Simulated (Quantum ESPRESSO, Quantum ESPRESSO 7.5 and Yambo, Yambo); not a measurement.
## A GW chain in Yambo: BaBr2 (1T monolayer)

Wanted: ground state, empty states, screening and self-energy for BaBr2 (1T monolayer).

Main program and level: Quantum ESPRESSO 7.5 and Yambo 5.3.0; PBE and many-body steps on it, plane waves.

Most raw output is cut from this account.

## Step 1: Set-up

The cell holds 3 atoms: 1 Ba and 2 Br. Cell: a = 4.968 Å, b = 4.968 Å, c = 17.000 Å, α = 90.0°, β = 90.0°, γ = 120.0°. Vacuum lies along c.

The structure was relaxed with PBE. The runs that relaxed it are not among those shown. Spin-orbit coupling is left out unless a step names it.

## Step 2: Ground state

This step: Quantum ESPRESSO 7.5; DFT, PBE, plane waves, norm-conserving pseudopotentials.

The ground-state density comes first.

pw.in reads:

```
&control
  calculation = 'scf'
  prefix = 'x'
  outdir = 'o'
  pseudo_dir = 'pseudo'
/
&system
  ibrav = 0
  nat = 3
  ntyp = 2
  ecutwfc = 76.0
  nbnd = 27
  force_symmorphic = .true.
/
&electrons
  conv_thr = 1e-10
  electron_maxstep = 80
  mixing_beta = 0.5
/
ATOMIC_SPECIES
  Ba 137.33 Ba.upf
  Br 79.904 Br.upf
CELL_PARAMETERS angstrom
  4.9675315101 -0.0000000000 0.0000000000
  -2.4837657550 4.3020084819 0.0000000000
  0.0000000000 0.0000000000 17.0000000000
ATOMIC_POSITIONS crystal
  Ba 0.0000000000 0.0000000000 0.5000000000
  Br 0.3333333333 0.6666666667 0.5907290675
  Br 0.6666666667 0.3333333333 0.4092709325
K_POINTS automatic
  9 9 1 0 0 0
```

Started as:

```bash
$ OMP_NUM_THREADS=1 mpirun -n 4 pw.x -nk 4 -in pw.in > pw.out
```

The job ended after 45 s (4 MPI ranks of Arm Neoverse V2, shared host; peak memory 1 GiB).

This step gave:

```yaml
total_energy: -8138.4255 eV
gap: 4.991 eV
k_of_the_valence_top: 0, 0.2222, 0
k_of_the_conduction_bottom: 0, 0, 0
least_direct_gap: 5.067 eV
```

The gap is indirect, with the least direct gap 0.08 eV higher.

## Step 3: Bands along the symmetry lines

Levels along a band path, at the cheap level, show where the edges lie and whether the meshes to come will hold them.

pw.in reads:

```
&control
  calculation = 'bands'
  prefix = 'x'
  outdir = 'o'
  pseudo_dir = 'pseudo'
/
&system
  ibrav = 0
  nat = 3
  ntyp = 2
  ecutwfc = 76.0
  nbnd = 28
  force_symmorphic = .true.
/
&electrons
  conv_thr = 1e-9
  electron_maxstep = 80
  diago_full_acc = .true.
  diago_thr_init = 5e-6
/
ATOMIC_SPECIES
  Ba 137.33 Ba.upf
  Br 79.904 Br.upf
CELL_PARAMETERS angstrom
  4.9675315101 -0.0000000000 0.0000000000
  -2.4837657550 4.3020084819 0.0000000000
  0.0000000000 0.0000000000 17.0000000000
ATOMIC_POSITIONS crystal
  Ba 0.0000000000 0.0000000000 0.5000000000
  Br 0.3333333333 0.6666666667 0.5907290675
  Br 0.6666666667 0.3333333333 0.4092709325
K_POINTS crystal
  25
  0.00000000 0.00000000 0.00000000 1
  0.06250000 0.00000000 0.00000000 1
  0.12500000 0.00000000 0.00000000 1
  0.18750000 0.00000000 0.00000000 1
  0.25000000 0.00000000 0.00000000 1
  0.31250000 0.00000000 0.00000000 1
  0.37500000 0.00000000 0.00000000 1
  0.43750000 0.00000000 0.00000000 1
  0.50000000 0.00000000 0.00000000 1
  0.47916667 0.04166667 0.00000000 1
  0.45833333 0.08333333 0.00000000 1
  0.43750000 0.12500000 0.00000000 1
  0.41666666 0.16666666 0.00000000 1
  0.39583333 0.20833333 0.00000000 1
  0.37500000 0.25000000 0.00000000 1
  0.35416666 0.29166666 0.00000000 1
  0.33333333 0.33333333 0.00000000 1
  0.29166666 0.29166666 0.00000000 1
  0.25000000 0.25000000 0.00000000 1
  0.20833333 0.20833333 0.00000000 1
  0.16666666 0.16666666 0.00000000 1
  0.12500000 0.12500000 0.00000000 1
  0.08333333 0.08333333 0.00000000 1
  0.04166667 0.04166667 0.00000000 1
  0.00000000 0.00000000 0.00000000 1
```

Wall time 32 s (4 MPI ranks); peak memory 0.78 GiB; 2.1 min of CPU time.

This step gave:

- gap: 4.988 eV
- k of the valence top: 0.125, 0.125, 0
- k of the conduction bottom: 0, 0, 0
- least direct gap: 5.067 eV

The gap is 4.988 eV, −0.004 eV from the run before at this level.

The electronic bands at the labelled points (eV, zero at the top of the highest filled band):

```tsv
point	band 19	band 20	band 21	band 22	band 23	band 24	band 25	band 26
Γ	-0.95	-0.13	-0.13	-0.08	4.99	5.59	5.59	6.42
halfway	-0.81	-0.38	-0.25	0.00	5.27	5.93	6.11	6.21
M	-0.57	-0.36	-0.31	-0.15	5.13	6.15	6.77	6.93
halfway	-0.52	-0.45	-0.31	-0.17	5.37	6.03	6.34	7.06
K	-0.73	-0.32	-0.32	-0.25	5.69	5.98	5.98	7.20
halfway	-0.79	-0.37	-0.33	0.00	5.47	5.70	6.23	6.44
Γ	-0.95	-0.13	-0.13	-0.08	4.99	5.59	5.59	6.42
```

## Step 4: Empty states on the mesh, 6×6×1 mesh, 313 bands

The sums over transitions need many empty states on a uniform mesh; this step solves for them.

pw.in reads:

```
&control
  calculation = 'nscf'
  prefix = 'x'
  outdir = 'o'
  pseudo_dir = 'pseudo'
/
&system
  ibrav = 0
  nat = 3
  ntyp = 2
  ecutwfc = 76.0
  nbnd = 313
  force_symmorphic = .true.
/
&electrons
  conv_thr = 1e-9
  electron_maxstep = 80
  diago_full_acc = .true.
  diago_thr_init = 5e-6
/
ATOMIC_SPECIES
  Ba 137.33 Ba.upf
  Br 79.904 Br.upf
CELL_PARAMETERS angstrom
  4.9675315101 -0.0000000000 0.0000000000
  -2.4837657550 4.3020084819 0.0000000000
  0.0000000000 0.0000000000 17.0000000000
ATOMIC_POSITIONS crystal
  Ba 0.0000000000 0.0000000000 0.5000000000
  Br 0.3333333333 0.6666666667 0.5907290675
  Br 0.6666666667 0.3333333333 0.4092709325
K_POINTS automatic
  6 6 1 0 0 0
```

Elapsed: 3.9 min, on 4 MPI ranks; peak memory 3.2 GiB; 15 min of CPU time.

Numbers from this step:

```yaml
gap: 4.990 eV
k_of_the_valence_top: 0.1667, 0.1667, 0
k_of_the_conduction_bottom: 0, 0, 0
least_direct_gap: 5.067 eV
k_points_computed: 7
lowest_point_of_the_top_converged_band_above_the_valence_top: 52.6714 eV
```

On this mesh the gap is 4.990 eV.

## Step 5: Conversion and set-up

This step: Yambo 5.3.0; conversion and set-up on PBE, plane waves, norm-conserving pseudopotentials.

The states are converted to the many-body program's format and the q mesh is built.

Started as:

```bash
$ (cd o/x.save; p2y > p2y.log; mv SAVE ../..); yambo > setup.log
```

## Step 6: Screening and self-energy, 6×6×1 mesh, 157 bands, screening to 74.8 eV

G0W0 replaces the xc potential by the self-energy, built once from these orbitals. Only a window of levels is corrected, while the sums run over the empty bands that the input names.

This step: G0W0 on PBE, plane waves, norm-conserving pseudopotentials.

gw2.in reads:

```
HF_and_locXC
gw0
dyson
ppa
em1d
rim_cut
rim_w
RandQpts= 3000000
RandGvec= 100 RL
CUTGeo= "slab z"
RandGvecW= 9 RL
EXXRLvcs= 76 Ry
VXCRLvcs= 304 Ry
Chimod= "HARTREE"
% BndsRnXp
 1 | 157 |
%
NGsBlkXp= 5.5 Ry
% LongDrXp
 1 | 1 | 0 |
%
% GbndRnge
 1 | 157 |
%
DysSolver= "n"
ExtendOut
PPAPntXp= 27.21138 eV
% QPkrange
 5 | 5 | 21 | 24 |
 1 | 1 | 21 | 24 |
%
```

Started as:

```bash
$ OMP_NUM_THREADS=1 mpirun -n 4 yambo -F gw2.in -J gw2 -C gw2 > gw2.log
```

This step gave:

| Item | Value |
| --- | --- |
| G0W0 gap on the points computed | 8.614 eV |
| starting gap on the mesh | 4.990 eV |
| k of the valence top | 0.1667, 0.1667, 0 |
| k of the conduction bottom | 0, 0, 0 |
| least direct G0W0 gap on the computed points | 8.705 eV |
| Z at the valence top | 0.8338 |
| Z at the conduction bottom | 0.8884 |

The gap on the mesh goes from 4.99 eV to 8.61 eV, a correction of +3.62 eV.

Limits: finite bands, cutoff and mesh; no spin-orbit coupling. v1 is the top filled band, c1 the lowest empty one. The levels before and after the correction (eV, zero at the valence-band top of each column):

```tsv
	conduction bottom	valence top
Kohn-Sham	4.99	0.00
G0W0	8.61	0.00
```

```tsv
	level	energy (eV)
Kohn-Sham	Γ v2	-0.131
Kohn-Sham	Γ v1	-0.077
Kohn-Sham	Γ c1	4.990
Kohn-Sham	Γ c2	5.592
Kohn-Sham	(0.167 0.167 0) v2	-0.326
Kohn-Sham	(0.167 0.167 0) v1	0.000
Kohn-Sham	(0.167 0.167 0) c1	5.472
Kohn-Sham	(0.167 0.167 0) c2	5.699
G0W0	Γ v2	-0.091
G0W0	Γ v1	-0.100
G0W0	Γ c1	8.614
G0W0	Γ c2	9.974
G0W0	(0.167 0.167 0) v2	-0.277
G0W0	(0.167 0.167 0) v1	0.000
G0W0	(0.167 0.167 0) c1	9.649
G0W0	(0.167 0.167 0) c2	9.881
```

## Step 7: Where the time went

Times are wall times on the hardware named with each run, good to a factor of about two.

```tsv
step	time	memory (GiB)
ground state	45 s	1.0
bands along the symmetry lines	32 s	0.78
empty states on the mesh	3.9 min	3.2
```

## Step 8: Outcome

```yaml
pbe_gap: 4.99 eV, indirect
g0w0_gap_on_the_mesh: 8.61 eV
gw_settings: 6×6×1 mesh, 157 bands, screening to 74.8 eV, Godby-Needs plasmon pole
known_limits: not at the basis limit; no spin-orbit coupling
```

**Reading.** G0W0 moves the gap on the mesh from 4.99 eV to 8.61 eV (+3.62 eV), with Z of 0.83 and 0.89 at the edges. Only 2 of the mesh's irreducible points were corrected, so a valley elsewhere could overtake. The dearest step here is «screening and self-energy». Bands and cutoff are finite, so the gap is not at the basis limit. The miss can reach some tenths of an eV and take either sign; the mesh is an error of its own. In the G0W0 run levels were corrected at 2 k points alone, so a gap called «on the mesh» is the least over those, and an edge elsewhere would be missed. The many-body steps are scalar-relativistic: spin-orbit coupling is not in them.

[Paths, hosts, dates, memory and timing lines, banners, echoed tables and standing remarks are left out of the program output.]

[Logs are printed without paths, hosts, clocks, repeated set-up lines and the standing remarks that a program may print on its own settings, such as how far it seeks lower states.]

[Runs of the session that timed out or met a known fault of the program may be left out.]

[Hosts, paths, dates, database ids (printed as entryN), source tags and the programs' standing remarks are cut or masked in the printed files.]
